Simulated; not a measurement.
# S on Ag(111): change of the work function

Aim: the work function of Ag(111) at several coverages of S (fcc site), and the dipole that each adsorbate carries.

Main program and level: unnamed code; plane-wave DFT, PBE, built-in PAW.

### 1. The starting structure

The cell holds 4 atoms: 4 Ag. Cell: a = 2.892 Å, b = 2.892 Å, c = 25.084 Å, α = 90.0°, β = 90.0°, γ = 60.0°. Vacuum lies along c.

### 2. The clean slab

The bare slab comes first, as the zero from which every change is counted. The two lowest layers are held at bulk places and the upper ones relax. The dipole correction removes the false field that a one-sided slab makes across the periodic vacuum, so each face gets a flat vacuum level of its own.

Input file input.yaml:

```yaml
crystal:
  lattice:
    - [2.8920667351, 0.0, 0.0]
    - [1.4460333675, 2.504603262, 0.0]
    - [0.0, 0.0, 25.084087803]
  atoms:
    - { symbol: Ag, position: [0.0, 0.0, 0.3587931947] }
    - { symbol: Ag, position: [0.3333333333, 0.3333333333, 0.4529310649] }
    - { symbol: Ag, position: [0.6666666667, 0.6666666667, 0.5470689351] }
    - { symbol: Ag, position: [0.0, 0.0, 0.6412068053] }
kpoints:
  mp_grid: { grid: [12, 12, 1] }
hamiltonian:
  xc: pbe
scf:
  occupations: { method: fermi_dirac, width: 0.1 }
  convergence: { dr2_threshold: 1.0e-08 }
efield:
  axis: 3
  dipole_correction: true
  ramp_position: 0.97
  ramp_width: 0.06
relax:
  f_tol: 0.02
  max_steps: 60
  constraints: [{ sites: [0, 1] }]
output:
  write_potential: true
  write_density: true
  volumetric_format: npy
```

Command:

```sh
> dft run input.yaml --threads 4 --pin off --max-ram 12288MiB --backend cpu --events-out ev --progress --plain --runs-dir out
```

Numbers of over 12 decimals in the logs are rounded to 6 here.

The log of the run:

```text
Engine: dft, x86_64-unknown-linux-gnu
Pseudopotentials: kind: paw
Pseudopotential: Ag, paw, valence charge 19, recommended cutoff 420 eV (normal), Ag.paw
Functional definition: PBE
  parameter kappa = 0.804
  parameter beta = 0.066725
  exchange = pbe_x(kappa = kappa, mu = beta*pi^2/3)
  correlation = pbe_c(beta = beta)
Crystal: 4 atoms, lattice volume = 181.696 Å³
Basis set: ecut = 420 eV, 3551 PW (Γ), exchange–correlation on 40×40×360 points (8 copies of the dense FFT grid, shifted against one another)
Bands: 46, of which v1, the nominal top of the filled ones, is band 38 counted from 1 (37 counted from 0)
Symmetry: 6 space group operations
k-points: 19 of 144 (time reversal used)
Non-local potential: Ag, projectors of the file, l = 0: 3, l = 1: 2, l = 2: 2, l = 3: 1
PAW form: soft (Blöchl's): semilocal exchange-correlation on the pseudo side does not see the compensation charge
PAW one-centre angular grid: Ag, 590 points (default); XC on 64 Gauss nodes
Initial density: superposition of atomic densities (neutral atoms: chi_scale 0, normalization atom), corrected by the library's trained network
Initial wavefunctions: pseudopotential atomic-orbital guess
Functional: x = pbe(κ = 0.804, μ = 0.219515), c = pbe(β = 0.066725)
SCF iter   1: F=—  HF=-30361.536039 eV  |F-HF|=—  |Δ(HF+E_count)|=         —  Δρ=1.43e-3  dr2=2.13e-2  ethr=1.77e-3  p=0.000 e·Å  D=2.60e-13 V/Å  ΔV_dip=-0.00 eV  dr2_dipole=1.51e-9  V_vac-E_F(+/−)=4.39/4.39 eV  ⟨swp⟩=7.4  Hψ=3672  notcnv=0  defer=12
efield: sawtooth ramp at fractional position 0.9700 (set: `efield.ramp_position`, or a place that a band, a saddle search or an elastic batch's reference lends), width 0.0600; the density the first Hamiltonian is built on has a dipole p = 0.000 e·Å; the dipole correction subtracts the counter field D = 2.60e-13 V/Å, which shifts the + side's vacuum level by -0.00 eV against the − side's; the planar-averaged density in the ramp window peaks in size at 3.3e-6 e/Å³
preconditioner: auto → LDOS  [metal: Δε(μ)=0.132 eV  Ē_g=9.346 eV  σ=0.100 eV  W_gap=0.32  n_scr=18 (ndim 8)  ℏωp=18.3 eV  f_vac=0.583  D(μ)=0.82/eV (n_scr^D=6)  β→1.0]
SCF iter   2: F=—  HF=-30361.540478 eV  |F-HF|=—  |Δ(HF+E_count)|=   4.44e-3  Δρ=1.71e-3  dr2=1.09e-2  ethr=2.80e-5  p=-0.000 e·Å  D=-9.71e-6 V/Å  ΔV_dip=0.00 eV  dr2_dipole=2.74e-10  V_vac-E_F(+/−)=4.43/4.43 eV  ⟨swp⟩=2.2  Hψ=1740  notcnv=0  defer=25
SCF iter   3: F=—  HF=-30361.538901 eV  |F-HF|=—  |Δ(HF+E_count)|=   1.58e-3  Δρ=5.15e-4  dr2=3.96e-4  ethr=1.43e-5  p=-0.000 e·Å  D=-2.41e-6 V/Å  ΔV_dip=0.00 eV  dr2_dipole=6.47e-10  V_vac-E_F(+/−)=4.45/4.45 eV  ⟨swp⟩=2.0  Hψ=1312  notcnv=0  defer=25
SCF iter   4: F=—  HF=-30361.538822 eV  |F-HF|=—  |Δ(HF+E_count)|=   7.92e-5  Δρ=7.08e-5  dr2=1.22e-5  ethr=5.20e-7  p=-0.000 e·Å  D=-1.67e-6 V/Å  ΔV_dip=0.00 eV  dr2_dipole=2.17e-10  V_vac-E_F(+/−)=4.45/4.45 eV  ⟨swp⟩=3.2  Hψ=1672  notcnv=0  defer=25
SCF iter   5: F=—  HF=-30361.538823 eV  |F-HF|=—  |Δ(HF+E_count)|=   1.14e-6  Δρ=2.65e-5  dr2=1.77e-6  ethr=1.60e-8  p=-0.000 e·Å  D=-5.17e-8 V/Å  ΔV_dip=0.00 eV  dr2_dipole=1.38e-12  V_vac-E_F(+/−)=4.45/4.45 eV  ⟨swp⟩=2.6  Hψ=1527  notcnv=0  defer=25
SCF iter   6: F=—  HF=-30361.538866 eV  |F-HF|=—  |Δ(HF+E_count)|=   4.34e-5  Δρ=9.16e-6  dr2=1.38e-7  ethr=2.33e-9  p=0.000 e·Å  D=8.83e-8 V/Å  ΔV_dip=-0.00 eV  dr2_dipole=4.89e-13  V_vac-E_F(+/−)=4.46/4.46 eV  ⟨swp⟩=2.2  Hψ=1236  notcnv=0  defer=25
SCF iter   7: F=—  HF=-30361.538866 eV  |F-HF|=—  |Δ(HF+E_count)|=   3.48e-8  Δρ=3.15e-6  dr2=2.12e-8  ethr=1.82e-10  p=0.000 e·Å  D=3.41e-8 V/Å  ΔV_dip=-0.00 eV  dr2_dipole=1.92e-13  V_vac-E_F(+/−)=4.46/4.46 eV  ⟨swp⟩=2.5  Hψ=1570  notcnv=0  defer=25
SCF iter   8: F=-30361.538866 eV  HF=-30361.538866 eV  |F-HF|=2.69e-9  |Δ(HF+E_count)|=   5.26e-9  Δρ=6.68e-7  dr2=5.47e-10  ethr=1.32e-11  p=-0.000 e·Å  D=-4.59e-9 V/Å  ΔV_dip=0.00 eV  dr2_dipole=6.23e-15  V_vac-E_F(+/−)=4.46/4.46 eV  ⟨swp⟩=8.7  Hψ=5211  notcnv=0
SCF 1 converged in 8 iterations: F = -30361.538866 eV  dr2 = 5.47e-10
  greatest PAW one-centre occupation: 1.000 electrons in one spin orbital (limit 2), on the Ag atom at site 1 (counted from 0), in its partial waves of l = 0
relax step   1: F+E_penalty+E_count = -30361.53886649 eV  Δ(F+E_penalty+E_count) = +0.000e0 eV  max|allowed force component| = 1.394e-1 eV/Å  Δτ_max = 0.0000 Å  (8 SCF iters, accepted)
Initial density: handed on by an earlier stage of this run
Initial wavefunctions: those handed on with the density
iter 1 solved again at ethr=1.65e-5 eV; its pass at ethr=3.10e-3 eV (dr2=1.25e-2 eV) is discarded
SCF iter   1: F=—  HF=-30361.545673 eV  |F-HF|=—  |Δ(HF+E_count)|=         —  Δρ=2.56e-3  dr2=1.12e-2  ethr=1.65e-5  p=-0.000 e·Å  D=-2.49e-8 V/Å  ΔV_dip=0.00 eV  dr2_dipole=8.08e-5  V_vac-E_F(+/−)=4.45/4.45 eV  ⟨swp⟩=2.0  Hψ=3443  notcnv=0  defer=33
efield: sawtooth ramp at fractional position 0.9700 (set: `efield.ramp_position`, or a place that a band, a saddle search or an elastic batch's reference lends), width 0.0600; the density the first Hamiltonian is built on has a dipole p = -0.000 e·Å; the dipole correction subtracts the counter field D = -2.49e-8 V/Å, which shifts the + side's vacuum level by +0.00 eV against the − side's; the planar-averaged density in the ramp window peaks in size at 6.5e-7 e/Å³
preconditioner: auto → LDOS  [metal: Δε(μ)=0.209 eV  Ē_g=9.267 eV  σ=0.100 eV  W_gap=0.48  n_scr=18 (ndim 8)  ℏωp=18.3 eV  f_vac=0.579  D(μ)=0.92/eV (n_scr^D=6)  β→1.0]
SCF iter   2: F=—  HF=-30361.545699 eV  |F-HF|=—  |Δ(HF+E_count)|=   2.62e-5  Δρ=2.20e-3  dr2=1.62e-2  ethr=1.47e-5  p=0.001 e·Å  D=1.26e-3 V/Å  ΔV_dip=-0.03 eV  dr2_dipole=1.53e-3  V_vac-E_F(+/−)=4.40/4.43 eV  ⟨swp⟩=2.1  Hψ=1485  notcnv=0  defer=33
SCF iter   3: F=—  HF=-30361.542209 eV  |F-HF|=—  |Δ(HF+E_count)|=   3.49e-3  Δρ=4.16e-4  dr2=3.20e-4  ethr=1.47e-5  p=-0.002 e·Å  D=-1.87e-3 V/Å  ΔV_dip=0.05 eV  dr2_dipole=4.02e-5  V_vac-E_F(+/−)=4.49/4.44 eV  ⟨swp⟩=2.0  Hψ=1399  notcnv=0  defer=33
SCF iter   4: F=—  HF=-30361.542181 eV  |F-HF|=—  |Δ(HF+E_count)|=   2.77e-5  Δρ=2.30e-4  dr2=1.11e-4  ethr=4.21e-7  p=-0.001 e·Å  D=-1.01e-3 V/Å  ΔV_dip=0.03 eV  dr2_dipole=2.24e-7  V_vac-E_F(+/−)=4.47/4.44 eV  ⟨swp⟩=2.2  Hψ=1528  notcnv=0  defer=33
SCF iter   5: F=—  HF=-30361.542167 eV  |F-HF|=—  |Δ(HF+E_count)|=   1.42e-5  Δρ=3.25e-5  dr2=3.42e-6  ethr=1.46e-7  p=-0.001 e·Å  D=-1.14e-3 V/Å  ΔV_dip=0.03 eV  dr2_dipole=7.57e-7  V_vac-E_F(+/−)=4.47/4.44 eV  ⟨swp⟩=2.0  Hψ=1327  notcnv=0  defer=33
SCF iter   6: F=—  HF=-30361.542212 eV  |F-HF|=—  |Δ(HF+E_count)|=   4.50e-5  Δρ=1.26e-5  dr2=2.99e-7  ethr=4.51e-9  p=-0.001 e·Å  D=-1.17e-3 V/Å  ΔV_dip=0.03 eV  dr2_dipole=8.78e-9  V_vac-E_F(+/−)=4.47/4.44 eV  ⟨swp⟩=2.0  Hψ=1297  notcnv=0  defer=33
SCF iter   7: F=—  HF=-30361.542212 eV  |F-HF|=—  |Δ(HF+E_count)|=   9.47e-8  Δρ=3.85e-6  dr2=3.52e-8  ethr=3.94e-10  p=-0.001 e·Å  D=-1.17e-3 V/Å  ΔV_dip=0.03 eV  dr2_dipole=3.31e-12  V_vac-E_F(+/−)=4.47/4.44 eV  ⟨swp⟩=2.0  Hψ=1501  notcnv=0  defer=33
SCF iter   8: F=-30361.542212 eV  HF=-30361.542212 eV  |F-HF|=3.05e-9  |Δ(HF+E_count)|=   2.52e-8  Δρ=8.95e-7  dr2=1.21e-9  ethr=1.32e-11  p=-0.001 e·Å  D=-1.16e-3 V/Å  ΔV_dip=0.03 eV  dr2_dipole=2.60e-11  V_vac-E_F(+/−)=4.47/4.44 eV  ⟨swp⟩=9.0  Hψ=5308  notcnv=0
SCF 2 converged in 8 iterations: F = -30361.542212 eV  dr2 = 1.21e-9
relax step   2: F+E_penalty+E_count = -30361.54221218 eV  Δ(F+E_penalty+E_count) = -3.346e-3 eV  max|allowed force component| = 5.879e-2 eV/Å  Δτ_max = 0.1208 Å  (8 SCF iters, accepted)
SCF iter   1: F=—  HF=-30361.543999 eV  |F-HF|=—  |Δ(HF+E_count)|=         —  Δρ=9.71e-4  dr2=1.77e-3  ethr=2.01e-5  p=-0.001 e·Å  D=-1.16e-3 V/Å  ΔV_dip=0.03 eV  dr2_dipole=5.25e-5  V_vac-E_F(+/−)=4.48/4.45 eV  ⟨swp⟩=3.8  Hψ=2048  notcnv=0  defer=33
efield: sawtooth ramp at fractional position 0.9700 (set: `efield.ramp_position`, or a place that a band, a saddle search or an elastic batch's reference lends), width 0.0600; the density the first Hamiltonian is built on has a dipole p = -0.001 e·Å; the dipole correction subtracts the counter field D = -1.16e-3 V/Å, which shifts the + side's vacuum level by +0.03 eV against the − side's; the planar-averaged density in the ramp window peaks in size at 7.8e-7 e/Å³
preconditioner: auto → LDOS  [metal: Δε(μ)=0.206 eV  Ē_g=9.288 eV  σ=0.100 eV  W_gap=0.47  n_scr=18 (ndim 8)  ℏωp=18.3 eV  f_vac=0.581  D(μ)=0.89/eV (n_scr^D=6)  β→1.0]
SCF iter   2: F=—  HF=-30361.544032 eV  |F-HF|=—  |Δ(HF+E_count)|=   3.31e-5  Δρ=9.28e-4  dr2=2.53e-3  ethr=2.33e-6  p=-0.002 e·Å  D=-1.70e-3 V/Å  ΔV_dip=0.04 eV  dr2_dipole=3.84e-5  V_vac-E_F(+/−)=4.50/4.46 eV  ⟨swp⟩=2.7  Hψ=1897  notcnv=0  defer=33
SCF iter   3: F=—  HF=-30361.543451 eV  |F-HF|=—  |Δ(HF+E_count)|=   5.81e-4  Δρ=1.90e-4  dr2=6.10e-5  ethr=2.33e-6  p=-0.001 e·Å  D=-6.14e-4 V/Å  ΔV_dip=0.02 eV  dr2_dipole=4.88e-6  V_vac-E_F(+/−)=4.47/4.45 eV  ⟨swp⟩=2.0  Hψ=1396  notcnv=0  defer=33
SCF iter   4: F=—  HF=-30361.543434 eV  |F-HF|=—  |Δ(HF+E_count)|=   1.67e-5  Δρ=8.92e-5  dr2=1.40e-5  ethr=8.03e-8  p=-0.001 e·Å  D=-8.67e-4 V/Å  ΔV_dip=0.02 eV  dr2_dipole=8.54e-9  V_vac-E_F(+/−)=4.47/4.45 eV  ⟨swp⟩=2.5  Hψ=1546  notcnv=0  defer=33
SCF iter   5: F=—  HF=-30361.543412 eV  |F-HF|=—  |Δ(HF+E_count)|=   2.29e-5  Δρ=1.46e-5  dr2=9.74e-7  ethr=1.84e-8  p=-0.001 e·Å  D=-8.27e-4 V/Å  ΔV_dip=0.02 eV  dr2_dipole=2.55e-7  V_vac-E_F(+/−)=4.47/4.45 eV  ⟨swp⟩=2.0  Hψ=1332  notcnv=0  defer=33
SCF iter   6: F=—  HF=-30361.543462 eV  |F-HF|=—  |Δ(HF+E_count)|=   5.05e-5  Δρ=4.76e-6  dr2=6.35e-8  ethr=1.28e-9  p=-0.001 e·Å  D=-8.00e-4 V/Å  ΔV_dip=0.02 eV  dr2_dipole=9.81e-9  V_vac-E_F(+/−)=4.47/4.45 eV  ⟨swp⟩=2.0  Hψ=1200  notcnv=0  defer=33
SCF iter   7: F=—  HF=-30361.543462 eV  |F-HF|=—  |Δ(HF+E_count)|=   2.79e-8  Δρ=1.89e-6  dr2=1.05e-8  ethr=1.32e-11  p=-0.001 e·Å  D=-7.97e-4 V/Å  ΔV_dip=0.02 eV  dr2_dipole=1.82e-11  V_vac-E_F(+/−)=4.47/4.45 eV  ⟨swp⟩=9.1  Hψ=5603  notcnv=0
SCF iter   8: F=-30361.543462 eV  HF=-30361.543462 eV  |F-HF|=9.97e-10  |Δ(HF+E_count)|=   4.23e-9  Δρ=4.65e-7  dr2=2.71e-10  ethr=1.32e-11  p=-0.001 e·Å  D=-7.96e-4 V/Å  ΔV_dip=0.02 eV  dr2_dipole=8.87e-14  V_vac-E_F(+/−)=4.47/4.45 eV  ⟨swp⟩=8.2  Hψ=5047  notcnv=0
SCF 3 converged in 8 iterations: F = -30361.543462 eV  dr2 = 2.71e-10
relax step   3: F+E_penalty+E_count = -30361.54346218 eV  Δ(F+E_penalty+E_count) = -1.250e-3 eV  max|allowed force component| = 3.526e-3 eV/Å  Δτ_max = 0.0437 Å  (8 SCF iters, accepted)
NSCF: frozen V_eff on 19 k-points
the band table was solved once a step of the walk had ended and its energy, with any forces and stress, was formed, with the checks that follow a solve (4634 applications of the Hamiltonian). They found nothing against the state; the energy, forces and stress were not computed again (output.eigenvalues in the input reference)
WARN: The input density's exchange-correlation potential varies sharply where the density is thin. Do not read a vacuum level from v_tot or v_xc, or from such a field of the output density. On a cell that repeats whose density bears no net charge and no dipole along the vacuum's axis use v_es (v_loc + v_h of the components); under efield.dipole_correction with no amplitude use v_es + v_field, which holds any external [...]
SCF converged after 8 iterations
Free energy (F): -30361.543462 eV
Harris-Foulkes:  -30361.543462 eV  (|F-HF|=9.97e-10)
Internal energy: -30361.511446 eV  (E = F + TS)
E sigma→0 (E₀):  -30361.527454 eV
Entropy (-TS):   -0.032016 eV (-8.004 meV/atom)
Fermi energy:    3.774940 eV
Dipole field:    D = -0.000797 V/Å  (p = -0.000800 e·Å, saw-weighted, corrected)
Work function:   Φ+ = 4.4694 eV   Φ− = 4.4494 eV
Levels:          The Fermi level and band energies are counted from a zero that moves with the ramp; work functions are not
--- Per-component energies (eV) ---
  E_band       = -1960.547779
  E_kinetic    = 2109.099075
  E_local      = -128020.278076  (includes V_loc(G=0)·N_el)
  E_nonlocal   = 320.756909
  E_hartree    = 63107.809397
  E_xc         = -738.272181
  E_vxc        = -937.843935  (∫ρ·V_xc dr)
  E_paw        = -15609.056264  (= ΣΔE_a)
  E_vpaw       = -1647.903650  (= ΣTr[D̂ρ^β])
  E_aug_tail   = 0.001306  (compensation charges beyond the density's cutoff)
  E_efield     = 0.000000  (sawtooth field / dipole correction)
  E_vefield    = 0.001582  (∫n·V_field dr)
  E_ewald      = 48468.428387
  E_smearing   = -0.032016  (= −TS)
  E_closure    = -0.000000  (closes the sum)
  Σ components = -30361.543462   (vs F -30361.543462, Δ=0.00e0)
--- Forces (eV/Å), atoms counted from 1 ---
  atom   1  Ag    -0.00000000     0.00000000    -0.13252269
  atom   2  Ag     0.00000000    -0.00000000     0.12981890
  atom   3  Ag    -0.00000000    -0.00000000     0.00352626
  atom   4  Ag    -0.00000000     0.00000000    -0.00082120
  max |Σ_I F_I| component: 1.27e-6 eV/Å
--- Band table (eV; the first three rows and the last of 19) ---
  k-point 0: bands = [... 34 lower, 0.3804, 0.4880, 0.4880, 0.7234, 0.7234, 2.7357, 3.9494, 7.7601, ... 4 higher]
  k-point 1: bands = [... 34 lower, 0.3192, 0.4035, 0.4876, 0.7293, 1.0045, 3.0032, 4.3438, 7.8970, ... 4 higher]
  k-point 2: bands = [... 34 lower, 0.1786, 0.4121, 0.4831, 0.7430, 1.5725, 3.6517, 5.3129, 8.3086, ... 4 higher]
  k-point 18: bands = [... 34 lower, 0.6631, 0.6714, 7.1502, 7.3285, 7.3357, 8.0731, 8.0825, 8.4313, ... 4 higher]
--- Relaxed structure (3 steps of the walk, 3 accepted, 0 SCFs on fresh bases) ---
  F+E_penalty+E_count = -30361.54346218 eV   max|allowed force component| = 3.526e-3 eV/Å
  atoms:
    - { symbol: Ag, position: [0.0, 0.0, 0.3587931947] }
    - { symbol: Ag, position: [0.333333, 0.333333, 0.452931] }
    - { symbol: Ag, position: [0.666667, 0.666667, 0.548158] }
    - { symbol: Ag, position: [2.544538891699038e-18, -1.1400004350531172e-18, 0.644283] }
```

Elapsed: 5 s, on 4 threads of Intel Xeon 6975P-C (Granite Rapids), shared host; peak memory 0.58 GiB; 18 s of CPU time.

Step by step:

| step | energy less that of the first step (eV) | largest force component (eV/Å) |
| --- | --- | --- |
| 1 | 0.0000 | 0.1394 |
| 2 | -0.0033 | 0.0588 |
| 3 | -0.0046 | 0.0035 |

The run keeps the 6 symmetry operations that it works with, so distortions that break them were not tested.

The atoms that moved most (Å):

| atom | dx | dy | dz | length |
| --- | --- | --- | --- | --- |
| Ag4 | 0.000 | 0.000 | 0.077 | 0.077 |
| Ag3 | 0.000 | 0.000 | 0.027 | 0.027 |

Final coordinates:

```cif
data_structure
_symmetry_space_group_name_H-M 'P 1'
_symmetry_Int_Tables_number 1
_cell_length_a 2.8921
_cell_length_b 2.8921
_cell_length_c 25.0841
_cell_angle_alpha 90.000
_cell_angle_beta 90.000
_cell_angle_gamma 60.000
_cell_volume 181.70
loop_
_atom_site_label
_atom_site_type_symbol
_atom_site_fract_x
_atom_site_fract_y
_atom_site_fract_z
_atom_site_occupancy
Ag1 Ag 0.00000 0.00000 0.35879 1
Ag2 Ag 0.33333 0.33333 0.45293 1
Ag3 Ag 0.66667 0.66667 0.54816 1
Ag4 Ag 0.00000 0.00000 0.64428 1
```

Numbers from this step:

| Property | Result |
| --- | --- |
| energy at zero smearing | -30361.5275 eV |
| work function, upper face | 4.469 eV |
| dipole along the normal | -8.00e-4 e·Å |

Running mean over 2.361 Å of the planar mean; the ramp of the sawtooth is left out. Electron's electrostatic potential energy less the Fermi level against z:

| z (Å) | electron's electrostatic potential energy less the Fermi level (eV) |
| --- | --- |
| 4 | 4.45 |
| 5 | 4.44 |
| 6 | 4.38 |
| 7 | 3.48 |
| 8 | -2.25 |
| 9 | -5.85 |
| 10 | -6.03 |
| 11 | -6.05 |
| 12 | -5.92 |
| 13 | -5.89 |
| 14 | -5.97 |
| 15 | -5.68 |
| 16 | -5.86 |
| 17 | -3.28 |
| 18 | 2.97 |
| 19 | 4.36 |
| 20 | 4.46 |
| 21 | 4.47 |
| 22 | 4.47 |

The relaxation took 3 steps and lowered the energy by 0.0046 eV; the largest force on the free atoms ends at 0.0035 eV/Å.

The work function of the upper face is 4.47 eV.

(Part 1 of 5 ends here.)

[Logs are printed without paths, hosts, clocks, repeated set-up lines and the standing remarks that a program may print on its own settings, such as how far it seeks lower states.]

[Hosts, paths, dates, database ids (printed as entryN), source tags and the programs' standing remarks are cut or masked in the printed files.]

[Maps of the electrostatic potential energy from the program leave out the sawtooth potential of an applied field or a dipole correction, so their vacuum need not be flat; planar profiles and work functions include it.]
